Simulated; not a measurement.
**GeSe2 monolayer (2H): modes against uniaxial strain along the armchair direction, normal to a, with the width clamped**

Aim: how do the optical modes of GeSe2 monolayer (2H) shift and split under this strain?

Program: an electronic-structure code. Level of theory: DFT PBE, scalar-relativistic, plane waves, PAW; PAW set soft_1. Results are calculated unless marked as measured.

Most raw output is cut from this account.

### Step 1. Set-up

The cell holds 3 atoms: 1 Ge and 2 Se. Cell: a = 3.600 Å, b = 3.600 Å, c = 30.460 Å, α = 90.0°, β = 90.0°, γ = 120.0°. Vacuum lies along c. The height across the vacuum is the one that the program set for its solve, not the one typed.

As a file:

```cif
data_structure
_symmetry_space_group_name_H-M 'P 1'
_symmetry_Int_Tables_number 1
_cell_length_a 3.6000
_cell_length_b 3.6000
_cell_length_c 30.4600
_cell_angle_alpha 90.000
_cell_angle_beta 90.000
_cell_angle_gamma 120.000
_cell_volume 341.87
loop_
_atom_site_label
_atom_site_type_symbol
_atom_site_fract_x
_atom_site_fract_y
_atom_site_fract_z
_atom_site_occupancy
Ge1 Ge 0.33333 0.66667 0.32830 1
Se2 Se 0.66667 0.33333 0.38296 1
Se3 Se 0.66667 0.33333 0.27364 1
```

### Step 2. Bringing the structure to rest

The cell and atoms are relaxed, since residual forces and stress would shift the frequencies. The program lengthens the typed cell of 20.0 Å along the normal to 30.5 Å, as its cut-off of the electrostatics needs, and moves no atom.

Input file input.yaml:

```yaml
crystal:
  lattice:
    - [3.6, 0.0, 0.0]
    - [-1.8, 3.11769, 0.0]
    - [0.0, 0.0, 20.0]
  atoms:
    - { symbol: Ge, position: [0.333333, 0.666667, 0.5] }
    - { symbol: Se, position: [0.666667, 0.333333, 0.58325] }
    - { symbol: Se, position: [0.666667, 0.333333, 0.41675] }
  periodic: [true, true, false]
kpoints:
  mp_grid: { grid: [15, 15, 1] }
hamiltonian:
  xc: pbe
  pseudopotentials: { kind: paw, paw: { folder: soft_1 } }
scf:
  occupations: { method: gaussian, width: 0.1 }
output:
  forces: true
  stress: true
  eigenvalues: true
  write_density: true
  write_potential: true
  elf: true
  volumetric_format: npy
relax:
  adjacent_minimum: "off"
  f_tol: 0.005
  max_steps: 80
  cell: { stress_2d_tol: 0.02 }
```

On the command line:

```bash
dft run input.yaml --threads 4 --pin off --max-ram 16384MiB --backend cpu --events-out ev --progress --plain --runs-dir out
```

Wall time 49 s (4 threads of Arm Neoverse V1, shared host); peak memory 0.75 GiB; 3.2 min of CPU time.

Step by step:

| step | energy less that of the first step (eV) | largest force component (eV/Å) | volume (Å³) |
| --- | --- | --- | --- |
| 1 | 0.0000 | 0.1102 | 341.87 |
| 2 | -0.0003 | 0.3988 | 327.60 |
| 3 | -0.0169 | 0.0491 | 334.95 |
| 4 | -0.0211 | 0.0305 | 328.02 |
| 5 | -0.0214 | 0.0002 | 329.26 |
| 6* | -0.0211 | 0.0000 | 329.26 |

Relaxation steps marked * repeat the geometry before them on a plane-wave basis chosen anew for their cell, so energy and pressure can jump there. Relaxation step 2 was tried and not accepted.

The run keeps the 12 symmetry operations that it works with, so distortions that break them were not tested.

| cell as run | before | after | change |
| --- | --- | --- | --- |
| a (Å) | 3.600 | 3.533 | -1.9 % |
| b (Å) | 3.600 | 3.533 | -1.9 % |

The atoms that moved most (Å, along periodic axes as changes of fractional coordinates times the final cell, across vacuum about the mean position):

```
atom     dx     dy      dz  length
 Se2  0.000  0.000   0.022   0.022
 Se3  0.000  0.000  -0.022   0.022
```

The relaxed structure:

```
Ge Se
1.0
     3.53297    0.00000    0.00000
    -1.76649    3.05964    0.00000
     0.00000    0.00000   30.46000
Ge Se
1 2
Direct
  0.33333 0.66667 0.32830
  0.66667 0.33333 0.38367
  0.66667 0.33333 0.27293
```

This step gave:

```
gap on the k-mesh : 0 eV
area per atom     : 3.603 Å²
```

Valence density in the ac plane at fractional y = 0.333, with atoms of Se within 0.2 Å of it. It is the smooth field of the valence electrons, not physical close to the nuclei.

Values in e/Å³, 24 rows by 14 columns, each cell a mean:
```
 0  0  0  0  0  0  0  0  0  0  0  0  0  0
 0  0  0  0  0  0  0  0  0  0  0  0  0  0
 0  0  0  0  0  0  0  0  0  0  0  0  0  0
 0  0  0  0  0  0  0  0  0  0  0  0  0  0
 0  0  0  0  0  0  0  0  0  0  0  0  0  0
 0  0  0  0  0  0  0  0  0  0  0  0  0  0
 0  0  0  0  0  0  0  0  0  0  0  0  0  0
 0  0  0  0  0  0  0  0  0  0  0  0  0  0
 0  0  0  0  0  0  0  0  0  0  0  0  0  0
 0  0  0  0  0  0  0  0  0  0  0  0  0  0
 0  0  0  0  0  0  0  0  0  0  0  0  0  0
 0  0  0  0  0  0  0  0  0  0  0  0  0  0
 0  0  0  0  0  0  0  0  0  0  0  0  0  0
 0  0  0  0  0  0  0  0  0  0  0  0  0  0
 0  0  0  0  0  0  1  2 10 23 17  4  1  0
 0  0  0  0  0  0  0  1  1  2  1  1  0  0
 0  0  0  0  0  0  0  0  1  1  1  1  0  0
 0  0  0  0  0  0  1  2 11 24 17  4  1  1
 0  0  0  0  0  0  0  0  0  0  0  0  0  0
 0  0  0  0  0  0  0  0  0  0  0  0  0  0
 0  0  0  0  0  0  0  0  0  0  0  0  0  0
 0  0  0  0  0  0  0  0  0  0  0  0  0  0
 0  0  0  0  0  0  0  0  0  0  0  0  0  0
 0  0  0  0  0  0  0  0  0  0  0  0  0  0
```
Columns run along a (3.5 Å), rows up along c (30.5 Å). Atoms in or near the plane, at fractional coordinates: Se at (0.67, 0.38), Se at (0.67, 0.27).

ELF in the ac plane at fractional y = 0.333, with atoms of Se within 0.2 Å of it. It is the smooth field of the valence electrons, not physical close to the nuclei.

Values, 24 rows by 14 columns, each cell a mean:
```
0.00 0.00 0.00 0.00 0.00 0.00 0.00 0.00 0.00 0.00 0.00 0.00 0.00 0.00
0.00 0.00 0.00 0.00 0.00 0.00 0.00 0.00 0.00 0.00 0.00 0.00 0.00 0.00
0.00 0.00 0.00 0.00 0.00 0.00 0.00 0.00 0.00 0.00 0.00 0.00 0.00 0.00
0.00 0.00 0.00 0.00 0.00 0.00 0.00 0.00 0.00 0.00 0.00 0.00 0.00 0.00
0.00 0.00 0.00 0.00 0.00 0.00 0.00 0.00 0.00 0.00 0.00 0.00 0.00 0.00
0.00 0.00 0.00 0.00 0.00 0.00 0.00 0.00 0.00 0.00 0.00 0.00 0.00 0.00
0.00 0.00 0.00 0.00 0.00 0.00 0.00 0.00 0.00 0.00 0.00 0.00 0.00 0.00
0.00 0.00 0.00 0.00 0.00 0.00 0.00 0.00 0.00 0.00 0.00 0.00 0.00 0.00
0.00 0.00 0.00 0.00 0.00 0.00 0.00 0.00 0.00 0.00 0.00 0.00 0.00 0.00
0.00 0.00 0.00 0.00 0.00 0.00 0.00 0.00 0.00 0.00 0.00 0.00 0.00 0.00
0.00 0.00 0.00 0.00 0.00 0.00 0.00 0.00 0.00 0.00 0.00 0.00 0.00 0.00
0.00 0.00 0.00 0.00 0.00 0.00 0.00 0.00 0.00 0.00 0.00 0.00 0.00 0.00
0.01 0.00 0.00 0.00 0.01 0.02 0.04 0.07 0.09 0.10 0.10 0.08 0.05 0.03
0.23 0.07 0.03 0.04 0.16 0.35 0.53 0.65 0.70 0.72 0.71 0.67 0.59 0.46
0.57 0.27 0.11 0.17 0.46 0.70 0.78 0.71 0.53 0.42 0.46 0.65 0.76 0.76
0.45 0.36 0.32 0.33 0.42 0.50 0.54 0.54 0.50 0.46 0.48 0.52 0.54 0.53
0.43 0.37 0.33 0.34 0.41 0.47 0.50 0.49 0.46 0.44 0.45 0.48 0.50 0.49
0.58 0.28 0.12 0.18 0.47 0.70 0.77 0.70 0.51 0.38 0.43 0.63 0.76 0.75
0.27 0.09 0.03 0.05 0.19 0.40 0.58 0.69 0.74 0.76 0.75 0.71 0.64 0.51
0.01 0.00 0.00 0.00 0.01 0.02 0.05 0.09 0.12 0.13 0.13 0.10 0.07 0.04
0.00 0.00 0.00 0.00 0.00 0.00 0.00 0.00 0.00 0.00 0.00 0.00 0.00 0.00
0.00 0.00 0.00 0.00 0.00 0.00 0.00 0.00 0.00 0.00 0.00 0.00 0.00 0.00
0.00 0.00 0.00 0.00 0.00 0.00 0.00 0.00 0.00 0.00 0.00 0.00 0.00 0.00
0.00 0.00 0.00 0.00 0.00 0.00 0.00 0.00 0.00 0.00 0.00 0.00 0.00 0.00
```
Columns run along a (3.5 Å), rows up along c (30.5 Å). Atoms in or near the plane, at fractional coordinates: Se at (0.67, 0.38), Se at (0.67, 0.27).

Electrostatic potential energy in the ac plane at fractional y = 0.333, with atoms of Se within 0.2 Å of it. With pseudopotentials it is smooth inside the atoms' cores, unlike the true potential.

Ten even steps from '0' (-18 eV) to '9' (0 eV), each cell a mean:
```
99999999999999
99999999999999
99999999999999
99999999999999
99999999999999
99999999999999
99999999999999
99999999999999
99999999999999
99999999999999
99999999999999
99999999999999
99999999999999
99999998888899
78887510465203
66566654333346
65556654444456
78887510465102
99999988777789
99999999999999
99999999999999
99999999999999
99999999999999
99999999999999
```
Columns run along a (3.5 Å; values clipped at the 3rd and 97th percentile), rows up along c (30.5 Å). Atoms in or near the plane, at fractional coordinates: Se at (0.67, 0.38), Se at (0.67, 0.27).

### Step 3. Tight relaxation

Phonons need small forces and stress, so the relaxation is finished with tight tolerances on 15×15×1 k points.

Input file input.yaml:

```yaml
crystal:
  lattice:
    - [3.5329731923, 0.0, 0.0]
    - [-1.7664865961, 3.0596445354, 0.0]
    - [0.0, 0.0, 30.46]
  atoms:
    - { symbol: Ge, position: [0.3333333333, 0.6666666667, 0.3282994091] }
    - { symbol: Se, position: [0.6666666667, 0.3333333333, 0.3836711088] }
    - { symbol: Se, position: [0.6666666667, 0.3333333333, 0.2729277093] }
  periodic: [true, true, false]
kpoints:
  mp_grid: { grid: [15, 15, 1] }
hamiltonian:
  xc: pbe
  pseudopotentials: { kind: paw, paw: { folder: soft_1 } }
scf:
  occupations: { method: methfessel_paxton, width: 0.2 }
output:
  forces: true
  stress: true
  eigenvalues: true
relax:
  adjacent_minimum: "off"
  f_tol: 0.001
  max_steps: 60
  cell: { stress_2d_tol: 0.002 }
```

The job ended after 42 s (4 threads; peak memory 0.72 GiB; 2.7 min of CPU time).

Little changed from the start: no atom moved by 0.005 Å and no cell edge by 0.1 %.

Numbers from this step:

| Property | Result |
| --- | --- |
| area per atom | 3.606 Å² |

The largest force component left is 0.0022 meV/Å, within the tolerances set.

### Step 4. Modes at rest

Phonons follow from the second derivative of the energy, found here by linear response.

The modes at rest are the reference of the series.

input.yaml, the sections that differ from step 3:

```yaml
crystal:
  lattice:
    - [3.5341328992, 0.0, 0.0]
    - [-1.7670664496, 3.0606488711, 0.0]
    - [0.0, 0.0, 30.46]
  atoms:
    - { symbol: Ge, position: [0.3333333333, 0.6666666667, 0.3282994091] }
    - { symbol: Se, position: [0.6666666667, 0.3333333333, 0.3836375169] }
    - { symbol: Se, position: [0.6666666667, 0.3333333333, 0.2729613012] }
  periodic: [true, true, false]
output:
  eigenvalues: true
phonons:
  method: dfpt
# kpoints, hamiltonian, scf: as in step 3
# relax: removed
```

Wall time 1.8 min (4 threads); peak memory 2.1 GiB; 6.9 min of CPU time.

This step gave:

```yaml
sum_rule_residual_before_enforcement: 5.94e-5 eV/Å²
point_group: -6m2
highest_optical_mode_at_the_zone_centre_no_lo_to_term: 181.1 cm⁻¹
lowest_optical_zone_centre_mode: -87.9 cm⁻¹
```

Patterns of degenerate modes are one choice out of their space. The modes at Γ (shares of kinetic energy by element, %) (negative means imaginary):

| mode | frequency (cm⁻¹) | symmetry | Ge % | Se % |
| --- | --- | --- | --- | --- |
| 1 | -87.9 | E'' | 0 | 100 |
| 2 | -87.9 | E'' | 0 | 100 |
| 3 | 0.0 | acoustic | 31 | 69 |
| 4 | 0.0 | acoustic | 32 | 68 |
| 5 | 0.0 | acoustic | 32 | 68 |
| 6 | 132.1 | E' | 68 | 32 |
| 7 | 132.1 | E' | 68 | 32 |
| 8 | 172.1 | A2'' | 68 | 32 |
| 9 | 181.1 | A1' | 0 | 100 |

Displacements in mode 2 (-87.9 cm⁻¹), the largest set to 1:
```
Ge1  0.00  0.00  0.00
Se2  0.60  1.00  0.00
Se3 -0.60 -1.00  0.00
```

Displacements in mode 6 (132.1 cm⁻¹), the largest set to 1:
```
Ge1  0.00  1.00  0.00
Se2  0.00 -0.46  0.00
Se3  0.00 -0.46  0.00
```

Before it was imposed, the acoustic sum rule was missed by 5.9e-5 eV/Å². Small misses are needed for a sound result but don't prove that mesh and cutoff are converged. The lowest optical mode is imaginary, 87.9i cm⁻¹, so the energy falls along it.

### Step 5. Relaxation of a member: uniaxial strain of +5 % along the armchair direction, normal to a, with the width clamped

The cell takes a uniaxial strain of +5 % along the armchair direction, normal to a, with the width clamped. The cell is held, and the atoms relax in it.

input.yaml, the sections that differ from step 4:

```yaml
crystal:
  lattice:
    - [3.5341328992, 0.0, 0.0]
    - [-1.7670664496, 3.2136813146, 0.0]
    - [0.0, 0.0, 30.46]
  atoms:
    - { symbol: Ge, position: [0.3333171166, 0.6666342333, 0.3282994091] }
    - { symbol: Se, position: [0.666674775, 0.33334955, 0.3833006299] }
    - { symbol: Se, position: [0.666674775, 0.33334955, 0.2732981883] }
  periodic: [true, true, false]
output:
  forces: true
  stress: true
  eigenvalues: true
relax:
  adjacent_minimum: "off"
  f_tol: 0.001
  max_steps: 60
# kpoints, hamiltonian, scf: as in step 4
# phonons: removed
```

Wall time 62 s (4 threads); peak memory 0.96 GiB; 4 min of CPU time.

No atom moved by 0.005 Å in the relaxation.

Numbers from this step:

- area per atom: 3.786 Å²

The largest force component left is 0.16 meV/Å.

### Step 6. Zone-centre modes of the member: uniaxial strain of +5 % along the armchair direction, normal to a, with the width clamped

The zone-centre modes follow for uniaxial strain of +5 % along the armchair direction, normal to a, with the width clamped.

input.yaml, the sections that differ from step 5:

```yaml
crystal:
  lattice:
    - [3.5341328992, 0.0, 0.0]
    - [-1.7670664496, 3.2136813146, 0.0]
    - [0.0, 0.0, 30.46]
  atoms:
    - { symbol: Ge, position: [0.3330010208, 0.6660020416, 0.3282994091] }
    - { symbol: Se, position: [0.6668328229, 0.3336656458, 0.3832457306] }
    - { symbol: Se, position: [0.6668328229, 0.3336656458, 0.2733530876] }
  periodic: [true, true, false]
output:
  eigenvalues: true
phonons:
  method: dfpt
# kpoints, hamiltonian, scf: as in step 5
# relax: removed
```

The job ended after 2.7 min (4 threads; peak memory 2.3 GiB).

Numbers from this step:

```yaml
sum_rule_residual_before_enforcement: 6.56e-5 eV/Å²
point_group: mm2
highest_optical_mode_at_the_zone_centre_no_lo_to_term: 184.6 cm⁻¹
lowest_optical_zone_centre_mode: -106.9 cm⁻¹
```

Patterns of degenerate modes are one choice out of their space. Modes at Γ, with each element's share of the kinetic energy (negative means imaginary):

| mode | frequency (cm⁻¹) | symmetry | Ge % | Se % |
| --- | --- | --- | --- | --- |
| 1 | -106.9 | B1 | 0 | 100 |
| 2 | -102.3 | A2 | 0 | 100 |
| 3 | 0.0 | acoustic | 31 | 69 |
| 4 | 0.0 | acoustic | 31 | 69 |
| 5 | 0.0 | acoustic | 31 | 69 |
| 6 | 109.2 | A1 | 68 | 32 |
| 7 | 125.7 | B2 | 68 | 32 |
| 8 | 169.9 | B1 | 68 | 32 |
| 9 | 184.6 | A1 | 0 | 100 |

Displacements in mode 1 (-106.9 cm⁻¹), the largest set to 1:
```
Ge1  0.00  0.00  0.03
Se2  0.00 -1.00 -0.01
Se3  0.00  1.00 -0.01
```

Displacements in mode 9 (184.6 cm⁻¹), the largest set to 1:
```
Ge1  0.00 -0.10  0.00
Se2  0.00  0.05 -1.00
Se3  0.00  0.05  1.00
```

The lowest optical mode is imaginary, 106.9i cm⁻¹, so the energy falls along it, and the highest lies at 184.6 cm⁻¹.

### Step 7. A member of the series: uniaxial strain of -3 % along the armchair direction, normal to a, with the width clamped

The cell takes a uniaxial strain of -3 % along the armchair direction, normal to a, with the width clamped. The cell is held, and the atoms relax in it.

input.yaml, the sections that differ from step 6:

```yaml
crystal:
  lattice:
    - [3.5341328992, 0.0, 0.0]
    - [-1.7670664496, 2.968829405, 0.0]
    - [0.0, 0.0, 30.46]
  atoms:
    - { symbol: Ge, position: [0.3328182116, 0.6656364232, 0.3282994091] }
    - { symbol: Se, position: [0.6669242275, 0.3338484551, 0.3839118569] }
    - { symbol: Se, position: [0.6669242275, 0.3338484551, 0.2726869613] }
  periodic: [true, true, false]
output:
  forces: true
  stress: true
  eigenvalues: true
relax:
  adjacent_minimum: "off"
  f_tol: 0.001
  max_steps: 60
# kpoints, hamiltonian, scf: as in step 6
# phonons: removed
```

Wall time 64 s (4 threads); peak memory 0.91 GiB.

[end of part 1 of 2]

[Logs are printed without paths, hosts, clocks, repeated set-up lines and the standing remarks that a program may print on its own settings, such as how far it seeks lower states.]

[Hosts, paths, dates, database ids (printed as entryN), source tags and the programs' standing remarks are cut or masked in the printed files.]
